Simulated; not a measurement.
Computed results, one entry a study.

### How much does Rh in Al(111), 2x2 scatter?

The cell holds 44 atoms: 43 Al and 1 Rh. Cell: a = 5.725 Å, b = 5.725 Å, c = 25.761 Å, α = 86.8°, β = 93.2°, γ = 120.0°. It derives from Al. Regions: lead, 24 atoms (24 Al); scattering region, 20 atoms (19 Al and 1 Rh). The structure is stacked along c, and the current runs across the ab planes.

- method: plane-wave DFT, PBE, PAW files; ballistic transport by layer matching (Landauer), zero bias; PAW set soft_1 (and 1 further level or step)
- program: unnamed code
- settings of one run: cutoff 420 eV, 5×5×1 k-mesh, Fermi-Dirac occupations, smearing width 0.1 eV, face Al(111), defect Rh, site substitutional, lateral cell 2x2, PAW set soft 1
- cost: 1 run, 9.6 min in all on 4 threads of Arm Neoverse N1, shared host (the runs of this entry)
- share of channels that pass, rigid: 0.613
- area resistance, rigid: 0.416 fΩ m²
- resistivity per at.% from the area resistance, times 3/4, rigid: 5.34 µΩ cm

The plane of defects adds 0.42 fΩ m². Scaled to one atomic per cent that is 7.1 µΩ cm as it stands and 5.3 with the factor 3/4 for isotropic scattering on a spherical Fermi surface; with the reflection in place of the resistance taken as linear in the density it would be 3.3. These are rough estimates of the dilute value, not bounds. One Rh in each 2x2 cell reflects 39 % of the lead's channels.

[Hosts, paths, dates, database ids (printed as entryN), source tags and the programs' standing remarks are cut or masked in the printed files.]
